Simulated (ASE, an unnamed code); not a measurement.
## A ladder of settings on twisted Zr2CO2 MXene bilayer, 21.79° (70 atoms)

Aim: see how far forces, energy and gap of twisted Zr2CO2 MXene bilayer, 21.79° (70 atoms) move when the settings change, and what each change costs. A setting counts as converged where the r.m.s. difference of forces stays under 1 % of the r.m.s. force.

Calculated with the unnamed code; Kohn-Sham DFT, PBE+D4, PAW (set soft_2), plane waves.

## Step 1: The structure

The cell holds 70 atoms: 14 C, 28 Zr and 28 O. Cell: a = 8.757 Å, b = 8.757 Å, c = 28.110 Å, α = 90.0°, β = 90.0°, γ = 120.0°. It derives from Zr2CO2 (Zr2CO2 MXene). Zr2CO2 MXene (a = 3.31 Å) under Zr2CO2 MXene (a = 3.31 Å), bilayer, commensurate cell of 7 unit cells a layer, twist 21.79 deg; facing planes 2.91 Å apart; 16 Å of vacuum; layers as built, displaced by a Gaussian of 0.01 Å. Regions: layer 1, 35 atoms (7 C, 14 Zr and 14 O); layer 2, 35 atoms (7 C, 14 Zr and 14 O). Vacuum lies along c.

What the set-up can't give: Only the Γ point is sampled, in a cell whose shortest periodic width is 8 Å.

## Step 2: Plane-wave single point

This run is the reference for what follows, at a cutoff of 420 eV.

Input file input.yaml:

```yaml
crystal:
  lattice:
    - [8.7574, 0.0, 0.0]
    - [-4.3787, 7.58413, 0.0]
    - [0.0, 0.0, 28.11]
  atoms:
    - { symbol: C, position: [0.00058, 0.99973, 0.36604] }
    - { symbol: Zr, position: [0.18937, 0.2383, 0.41504] }
    - { symbol: Zr, position: [0.24002, 0.04592, 0.31734] }
    - { symbol: O, position: [0.23888, 0.04798, 0.44757] }
    - { symbol: O, position: [0.19183, 0.23971, 0.28417] }
    - { symbol: C, position: [0.14125, 0.42821, 0.3662] }
    - { symbol: Zr, position: [0.33347, 0.66717, 0.41481] }
    - { symbol: Zr, position: [0.38013, 0.47502, 0.31751] }
    - { symbol: O, position: [0.38352, 0.47668, 0.44787] }
    - { symbol: O, position: [0.33265, 0.66578, 0.28461] }
    - { symbol: C, position: [0.2827, 0.85573, 0.36726] }
    - { symbol: Zr, position: [0.47498, 0.0957, 0.41589] }
    - { symbol: Zr, position: [0.52275, 0.90351, 0.31786] }
    - { symbol: O, position: [0.52374, 0.90501, 0.44757] }
    - { symbol: O, position: [0.47485, 0.09439, 0.28392] }
    - { symbol: C, position: [0.42608, 0.28384, 0.3661] }
    - { symbol: Zr, position: [0.61928, 0.52378, 0.41513] }
    - { symbol: Zr, position: [0.66602, 0.33226, 0.31759] }
    - { symbol: O, position: [0.66417, 0.33164, 0.4487] }
    - { symbol: O, position: [0.61988, 0.52517, 0.28414] }
    - { symbol: C, position: [0.57386, 0.71632, 0.36661] }
    - { symbol: Zr, position: [0.76171, 0.95426, 0.41508] }
    - { symbol: Zr, position: [0.81001, 0.76272, 0.31746] }
    - { symbol: O, position: [0.80917, 0.76093, 0.44826] }
    - { symbol: O, position: [0.76061, 0.95125, 0.28527] }
    - { symbol: C, position: [0.7135, 0.14236, 0.36677] }
    - { symbol: Zr, position: [0.90399, 0.38004, 0.41483] }
    - { symbol: Zr, position: [0.95388, 0.18841, 0.31839] }
    - { symbol: O, position: [0.95306, 0.18976, 0.44785] }
    - { symbol: O, position: [0.90454, 0.37958, 0.28467] }
    - { symbol: C, position: [0.85797, 0.57198, 0.36627] }
    - { symbol: Zr, position: [0.04831, 0.8106, 0.41578] }
    - { symbol: Zr, position: [0.09074, 0.61765, 0.31712] }
    - { symbol: O, position: [0.09412, 0.61666, 0.44762] }
    - { symbol: O, position: [0.04581, 0.81047, 0.28486] }
    - { symbol: C, position: [0.14237, 0.71288, 0.63326] }
    - { symbol: Zr, position: [0.38049, 0.90301, 0.68186] }
    - { symbol: Zr, position: [0.33408, 0.66722, 0.58495] }
    - { symbol: O, position: [0.33558, 0.6666, 0.71506] }
    - { symbol: O, position: [0.38229, 0.90455, 0.5516] }
    - { symbol: C, position: [0.00153, 0.00033, 0.63365] }
    - { symbol: Zr, position: [0.237, 0.18874, 0.68317] }
    - { symbol: Zr, position: [0.18853, 0.94974, 0.5851] }
    - { symbol: O, position: [0.18847, 0.95221, 0.71564] }
    - { symbol: O, position: [0.23717, 0.18952, 0.55208] }
    - { symbol: C, position: [0.28532, 0.42954, 0.63399] }
    - { symbol: Zr, position: [0.52533, 0.61737, 0.68224] }
    - { symbol: Zr, position: [0.47508, 0.38279, 0.58508] }
    - { symbol: O, position: [0.47613, 0.3804, 0.71468] }
    - { symbol: O, position: [0.52587, 0.62055, 0.55251] }
    - { symbol: C, position: [0.57095, 0.85671, 0.63341] }
    - { symbol: Zr, position: [0.81064, 0.04585, 0.68228] }
    - { symbol: Zr, position: [0.76087, 0.81011, 0.58477] }
    - { symbol: O, position: [0.76405, 0.81116, 0.71534] }
    - { symbol: O, position: [0.80803, 0.04682, 0.55165] }
    - { symbol: C, position: [0.4284, 0.14158, 0.63391] }
    - { symbol: Zr, position: [0.66516, 0.3311, 0.68208] }
    - { symbol: Zr, position: [0.61763, 0.09538, 0.58501] }
    - { symbol: O, position: [0.61966, 0.09555, 0.71564] }
    - { symbol: O, position: [0.66633, 0.33217, 0.5516] }
    - { symbol: C, position: [0.71319, 0.57109, 0.63364] }
    - { symbol: Zr, position: [0.95347, 0.76522, 0.68244] }
    - { symbol: Zr, position: [0.90606, 0.52466, 0.58539] }
    - { symbol: O, position: [0.90666, 0.52544, 0.71486] }
    - { symbol: O, position: [0.94957, 0.76139, 0.55166] }
    - { symbol: C, position: [0.85583, 0.28417, 0.63329] }
    - { symbol: Zr, position: [0.09546, 0.47593, 0.68215] }
    - { symbol: Zr, position: [0.04608, 0.23714, 0.58468] }
    - { symbol: O, position: [0.04655, 0.23803, 0.71523] }
    - { symbol: O, position: [0.09544, 0.4756, 0.55133] }
kpoints:
  mp_grid: { grid: [1, 1, 1] }
hamiltonian:
  xc: pbe
  dispersion: d4
scf:
  occupations: { method: fixed }
output:
  forces: true
  populations: true
  dos:
    method: { smearing: { sigma: 0.15 } }
    de: 0.1
    projected:
      site_lists:
        C: [C]
        O: [O]
        Zr: [Zr]
        layer_1: [0, 1, 2, 3, 4, 5, 6, 7, 8, 9, 10, 11, 12, 13, 14, 15, 16, 17, 18, 19, 20, 21, 22, 23, 24, 25, 26, 27, 28, 29, 30, 31, 32, 33, 34]
        layer_2: [35, 36, 37, 38, 39, 40, 41, 42, 43, 44, 45, 46, 47, 48, 49, 50, 51, 52, 53, 54, 55, 56, 57, 58, 59, 60, 61, 62, 63, 64, 65, 66, 67, 68, 69]
  eigenvalues: true
  write_density: true
  write_potential: true
  volumetric_format: npy
```

Started as:

```bash
$ dft run input.yaml --threads 4 --pin off --max-ram 8192MiB --backend cpu --events-out ev --progress --plain --runs-dir out
```

Numbers of over 12 decimals in the logs are rounded to 6 here.

What it wrote:

```text
Engine: dft, x86_64-unknown-linux-gnu
Pseudopotentials: kind: paw
Pseudopotential: C, paw, valence charge 4, recommended cutoff 420 eV (normal), C.paw
Pseudopotential: Zr, paw, valence charge 12, recommended cutoff 420 eV (normal), Zr.paw
Pseudopotential: O, paw, valence charge 6, recommended cutoff 420 eV (normal), O.paw
Functional definition: PBE
  parameter kappa = 0.804
  parameter beta = 0.066725
  exchange = pbe_x(kappa = kappa, mu = beta*pi^2/3)
  correlation = pbe_c(beta = beta)
Crystal: 70 atoms, lattice volume = 1866.989 Å³
Basis set: ecut = 420 eV, 36555 PW (Γ), exchange–correlation on 120×120×384 points (8 copies of the dense FFT grid, shifted against one another)
Bands: 350, of which v1, the nominal top of the filled ones, is band 280 counted from 1 (279 counted from 0)
Symmetry: 1 space group operations
Space group: P1 (ITA 1), of the structure as read, at distance tolerance 1.2e-4 Å
k-points: 1
Non-local potential: C, projectors of the file, l = 0: 2, l = 1: 2, l = 2: 1
Non-local potential: Zr, projectors of the file, l = 0: 3, l = 1: 2, l = 2: 2, l = 3: 2
Non-local potential: O, projectors of the file, l = 0: 2, l = 1: 2, l = 2: 1
PAW form: soft (Blöchl's): semilocal exchange-correlation on the pseudo side does not see the compensation charge
PAW one-centre angular grid: C, 110 points (default); XC on 64 Gauss nodes
PAW one-centre angular grid: Zr, 590 points (default); XC on 64 Gauss nodes
PAW one-centre angular grid: O, 110 points (default); XC on 64 Gauss nodes
Initial density: superposition of atomic densities (neutral atoms: chi_scale 0, normalization atom), corrected by the library's trained network
Initial wavefunctions: pseudopotential atomic-orbital guess
Functional: x = pbe(κ = 0.804, μ = 0.219515), c = pbe(β = 0.066725)
SCF iter   1: F=—  HF=-136646.704226 eV  |F-HF|=—  |Δ(HF+E_count)|=         —  Δρ=4.43e-3  dr2=5.14e-1  ethr=1.77e-3  ⟨swp⟩=5.0  Hψ=1350  notcnv=0  defer=54
preconditioner: auto → Resta (q_TF=auto, 2.232 Å⁻¹)  ε∞=3.8  [insulator: Δε(μ)=1.672 eV  Ē_g=9.488 eV  n_scr=336 (ndim 8)  ℏωp=15.8 eV  f_vac=0.491  ε∞_Penn≈3.8  vacuum switching on, ρ_ref=6.5e-3 e/Å³]
SCF iter   2: F=—  HF=-136646.614280 eV  |F-HF|=—  |Δ(HF+E_count)|=   8.99e-2  Δρ=1.86e-3  dr2=7.37e-2  ethr=9.18e-5  ⟨swp⟩=2.0  Hψ=546  notcnv=0  defer=67
SCF iter   3: F=—  HF=-136646.610180 eV  |F-HF|=—  |Δ(HF+E_count)|=   4.10e-3  Δρ=1.03e-3  dr2=2.01e-2  ethr=1.32e-5  ⟨swp⟩=3.0  Hψ=442  notcnv=0  defer=68
SCF iter   4: F=—  HF=-136646.614980 eV  |F-HF|=—  |Δ(HF+E_count)|=   4.80e-3  Δρ=9.30e-4  dr2=2.37e-2  ethr=3.59e-6  ⟨swp⟩=3.0  Hψ=472  notcnv=0  defer=68
SCF iter   5: F=—  HF=-136646.613717 eV  |F-HF|=—  |Δ(HF+E_count)|=   1.26e-3  Δρ=1.78e-4  dr2=6.97e-4  ethr=3.59e-6  ⟨swp⟩=2.0  Hψ=441  notcnv=0  defer=68
SCF iter   6: F=—  HF=-136646.613653 eV  |F-HF|=—  |Δ(HF+E_count)|=   6.34e-5  Δρ=7.28e-5  dr2=1.76e-4  ethr=1.25e-7  ⟨swp⟩=2.0  Hψ=466  notcnv=0  defer=52
SCF iter   7: F=—  HF=-136646.613645 eV  |F-HF|=—  |Δ(HF+E_count)|=   8.11e-6  Δρ=2.74e-5  dr2=1.95e-5  ethr=3.14e-8  ⟨swp⟩=2.0  Hψ=424  notcnv=0  defer=52
SCF iter   8: F=—  HF=-136646.616637 eV  |F-HF|=—  |Δ(HF+E_count)|=   2.99e-3  Δρ=8.97e-6  dr2=2.27e-6  ethr=3.49e-9  ⟨swp⟩=2.0  Hψ=518  notcnv=0  defer=52
SCF iter   9: F=—  HF=-136646.616637 eV  |F-HF|=—  |Δ(HF+E_count)|=   1.91e-8  Δρ=6.28e-6  dr2=1.04e-6  ethr=4.05e-10  ⟨swp⟩=2.0  Hψ=466  notcnv=0  defer=52
SCF iter  10: F=—  HF=-136646.616637 eV  |F-HF|=—  |Δ(HF+E_count)|=   1.36e-7  Δρ=2.34e-6  dr2=1.27e-7  ethr=1.86e-10  ⟨swp⟩=2.0  Hψ=466  notcnv=0  defer=52
SCF iter  11: F=-136646.616637 eV  HF=-136646.616637 eV  |F-HF|=3.96e-8  |Δ(HF+E_count)|=   3.93e-9  Δρ=1.33e-6  dr2=5.28e-8  ethr=1.79e-11  ⟨swp⟩=21.0  Hψ=3229  notcnv=0
SCF 1 converged in 11 iterations: F = -136646.616637 eV  dr2 = 5.28e-8
  greatest PAW one-centre occupation: 0.995 electrons in one spin orbital (limit 2), on the Zr atom at site 52 (counted from 0), in its partial waves of l = 0
WARN: The output density's exchange-correlation potential varies sharply where the density is thin. Do not read a vacuum level from v_tot or v_xc, or from such a field of the output density. On a cell that repeats whose density bears no net charge and no dipole along the vacuum's axis use v_es (v_loc + v_h of the components); [...]
SCF converged after 11 iterations
Free energy (F): -136646.616637 eV
Harris-Foulkes:  -136646.616637 eV  (|F-HF|=3.96e-8)
Internal energy: -136646.616637 eV  (E = F + TS)
E sigma→0 (E₀):  -136646.616637 eV
Fermi energy:    3.108109 eV
--- Per-component energies (eV) ---
  E_band       = -7590.808578
  E_kinetic    = 15515.928353
  E_local      = -519025.889825  (includes V_loc(G=0)·N_el)
  E_nonlocal   = 3856.402037
  E_hartree    = 252115.213829
  E_xc         = -7314.857975
  E_vxc        = -8879.234275  (∫ρ·V_xc dr)
  E_paw        = -88485.980476  (= ΣΔE_a)
  E_vpaw       = -3288.530899  (= ΣTr[D̂ρ^β])
  E_aug_tail   = 0.069249  (compensation charges beyond the density's cutoff)
  E_ewald      = 206704.579261
  E_disp       = -12.081090  (pairwise vdW)
  E_smearing   = -0.000000  (= −TS)
  E_closure    = -0.000000  (closes the sum)
  Σ components = -136646.616637   (vs F -136646.616637, Δ=0.00e0)
--- Forces (eV/Å), atoms counted from 1 ---
  atom   1  C     -0.07720161     0.10440771     0.18784373
  atom   2  Zr     0.18142234     0.12897599     0.39079750
  atom   3  Zr    -0.31242706     0.26613017    -0.31302218
  atom   4  O     -0.17560829    -0.02654132     0.32063106
  atom   5  O     -0.03465617    -0.15396690     0.14789630
  atom   6  C      0.15228852    -0.06545146     0.09482176
  atom   7  Zr    -0.03473805    -0.08601075     0.47404888
  atom   8  Zr     0.03524730     0.07462113    -0.60120159
  atom   9  O     -0.22958771    -0.08349255     0.01019628
  atom  10  O     -0.05399574     0.07710781     0.09760660
  atom  11  C      0.20817053     0.10823207    -0.38477068
  atom  12  Zr     0.18126180     0.01193362     0.21376722
  atom  13  Zr     0.06145773    -0.07348796    -0.50427287
  atom  14  O      0.02038350    -0.03003147     0.20052478
[...]
atom  69  O      0.08783032    -0.04215313     0.06181966
  atom  70  O     -0.00769829     0.00949671     0.23192621
  max |Σ_I F_I| component: 1.41e-4 eV/Å
--- Band table (eV) ---
  k-point 0: bands = ["-45.6954", "-45.6516", "-45.6341", "-45.6234", [... 334 levels ...], "7.4022", "7.4092", "7.4146", "7.4235", "7.4321", "7.4489", "7.4629", "7.5119", "7.5208", "7.5271", "7.5417", "7.5492"]
--- Löwdin populations: 70 sites ---
  site symbol       q [e]
     0      C      4.8981
     1     Zr     10.8414
     2     Zr     10.8332
[...]
69      O      6.6367
  spilling = 0.004007 (of n_electrons = 560.000000)
```

Elapsed: 14 s, on 4 threads of Intel Xeon Platinum 8559C (Emerald Rapids), shared host; peak memory 2.2 GiB; 49 s of CPU time.

The program notes that the exchange-correlation potential is rough where the density is thin.

Numbers from this run:

```yaml
free_energy: -136646.6166 eV
free_energy_per_atom: -1952.0945 eV/atom
scf_cycles: 11
r_m_s_force_component: 0.246 eV/Å
longest_force: 0.9457 eV/Å
fermi_energy: 3.108 eV
spacing_of_highest_filled_and_lowest_empty_level: 1.52 eV
potential_in_mid_vacuum_over_the_fermi_level: 5.561 eV
potential_4p5_a_over_the_upper_face: 5.527 eV
potential_4p5_a_under_the_lower_face: 5.595 eV
spilling_of_the_projection: 0.004007
```

The r.m.s. force component of 0.25 eV/Å sets the scale for the differences below.

## Step 3: Accuracy high

The program's preset is set to high. The cutoff stays at 420 eV, so this doesn't test the plane-wave basis.

input.yaml, as its differences from that of step 2:

```diff
@@ -18,3 +18,3 @@
   dos:
-    method: { smearing: { sigma: 0.15 } }
+    method: { smearing: { sigma: 0.1 } }
     de: 0.1
@@ -28,4 +28,2 @@
   eigenvalues: true
-  write_density: true
-  write_potential: true
-  volumetric_format: npy
+accuracy: high
```

What it wrote:

```text
[...]
Crystal: 70 atoms, lattice volume = 1866.989 Å³
Basis set: ecut = 420 eV, 36555 PW (Γ), exchange–correlation on 144×144×432 points (8 copies of the dense FFT grid, shifted against one another)
Bands: 350, of which v1, the nominal top of the filled ones, is band 280 counted from 1 (279 counted from 0)
Symmetry: 1 space group operations
[...]
k-points: 1
[...]
SCF iter   1: F=—  HF=-136646.704030 eV  |F-HF|=—  |Δ(HF+E_count)|=         —  Δρ=4.43e-3  dr2=5.14e-1  ethr=1.77e-3  ⟨swp⟩=5.0  Hψ=1350  notcnv=0  defer=54
[...]
SCF iter  10: F=—  HF=-136646.616637 eV  |F-HF|=—  |Δ(HF+E_count)|=   1.42e-7  Δρ=2.35e-6  dr2=1.29e-7  ethr=1.88e-10  ⟨swp⟩=2.0  Hψ=466  notcnv=0  defer=52
SCF iter  11: F=-136646.616637 eV  HF=-136646.616637 eV  |F-HF|=3.73e-8  |Δ(HF+E_count)|=   4.60e-9  Δρ=1.30e-6  dr2=5.08e-8  ethr=1.79e-11  ⟨swp⟩=15.0  Hψ=1898  notcnv=0
SCF 1 converged in 11 iterations: F = -136646.616637 eV  dr2 = 5.08e-8
[...]
SCF converged after 11 iterations
Free energy (F): -136646.616637 eV
[...]
Internal energy: -136646.616637 eV  (E = F + TS)
E sigma→0 (E₀):  -136646.616637 eV
Fermi energy:    3.108109 eV
[...]
Σ components = -136646.616637   (vs F -136646.616637, Δ=0.00e0)
--- Forces (eV/Å), atoms counted from 1 ---
  atom   1  C     -0.07720120     0.10440750     0.18784447
  atom   2  Zr     0.18142224     0.12897622     0.39079620
  atom   3  Zr    -0.31242665     0.26613081    -0.31302268
  atom   4  O     -0.17560822    -0.02654193     0.32063096
[...]
atom  70  O     -0.00769818     0.00949636     0.23192664
  max |Σ_I F_I| component: 1.31e-4 eV/Å
--- Band table (eV) ---
[...]
--- Löwdin populations: 70 sites ---
  site symbol       q [e]
     0      C      4.8981
     1     Zr     10.8414
     2     Zr     10.8332
[...]
69      O      6.6367
  spilling = 0.004007 (of n_electrons = 560.000000)
```

Wall time 13 s (4 threads); peak memory 2.5 GiB.

Forces differ from the reference by 0.001 meV/Å r.m.s., 3.0e-4 % of their size. The change had no effect here: energy, forces and cycles are those of the reference.

## Step 4: Dispersion D3(BJ)

One dispersion term is swapped for another; the reference holds D4. Such a term doesn't depend on the density, so the levels stay.

This step: Kohn-Sham DFT, PBE+D3(BJ), PAW (set soft_2), plane waves (unnamed code).

input.yaml, as its differences from that of step 3:

```diff
@@ -11,3 +11,3 @@
   xc: pbe
-  dispersion: d4
+  dispersion: d3bj
 scf:
@@ -18,3 +18,3 @@
   dos:
-    method: { smearing: { sigma: 0.1 } }
+    method: { smearing: { sigma: 0.08 } }
     de: 0.1
@@ -28,2 +28 @@
   eigenvalues: true
-accuracy: high
```

What it wrote:

```text
[...]
Crystal: 70 atoms, lattice volume = 1866.989 Å³
Basis set: ecut = 420 eV, 36555 PW (Γ), exchange–correlation on 120×120×384 points (8 copies of the dense FFT grid, shifted against one another)
Bands: 350, of which v1, the nominal top of the filled ones, is band 280 counted from 1 (279 counted from 0)
Symmetry: 1 space group operations
[...]
k-points: 1
[...]
SCF iter   1: F=—  HF=-136651.106218 eV  |F-HF|=—  |Δ(HF+E_count)|=         —  Δρ=4.43e-3  dr2=5.14e-1  ethr=1.77e-3  ⟨swp⟩=5.0  Hψ=1350  notcnv=0  defer=54
[...]
SCF iter  10: F=—  HF=-136651.018629 eV  |F-HF|=—  |Δ(HF+E_count)|=   1.36e-7  Δρ=2.34e-6  dr2=1.27e-7  ethr=1.86e-10  ⟨swp⟩=2.0  Hψ=466  notcnv=0  defer=52
SCF iter  11: F=-136651.018629 eV  HF=-136651.018629 eV  |F-HF|=4.02e-8  |Δ(HF+E_count)|=   3.99e-9  Δρ=1.33e-6  dr2=5.28e-8  ethr=1.79e-11  ⟨swp⟩=15.0  Hψ=1898  notcnv=0
SCF 1 converged in 11 iterations: F = -136651.018629 eV  dr2 = 5.28e-8
[...]
SCF converged after 11 iterations
Free energy (F): -136651.018629 eV
[...]
Internal energy: -136651.018629 eV  (E = F + TS)
E sigma→0 (E₀):  -136651.018629 eV
Fermi energy:    3.108109 eV
[...]
Σ components = -136651.018629   (vs F -136651.018629, Δ=0.00e0)
--- Forces (eV/Å), atoms counted from 1 ---
  atom   1  C     -0.07521214     0.10308753     0.18917715
  atom   2  Zr     0.18070224     0.13025296     0.37817446
  atom   3  Zr    -0.31189926     0.26684353    -0.24929769
  atom   4  O     -0.17698392    -0.02434374     0.37160124
[...]
atom  70  O     -0.00852606     0.01068209     0.18224928
  max |Σ_I F_I| component: 1.39e-4 eV/Å
--- Band table (eV) ---
[...]
--- Löwdin populations: 70 sites ---
  site symbol       q [e]
     0      C      4.8981
     1     Zr     10.8414
     2     Zr     10.8332
[...]
69      O      6.6367
  spilling = 0.004007 (of n_electrons = 560.000000)
```

The job ended after 13 s (4 threads; peak memory 2.2 GiB; 47 s of CPU time).

Forces differ from the reference by 25 meV/Å r.m.s., 10 % of their size.

(Continued in part 2 of 3.)

[Logs are printed without paths, hosts, clocks, repeated set-up lines and the standing remarks that a program may print on its own settings, such as how far it seeks lower states.]

[Hosts, paths, dates, database ids (printed as entryN), source tags and the programs' standing remarks are cut or masked in the printed files.]
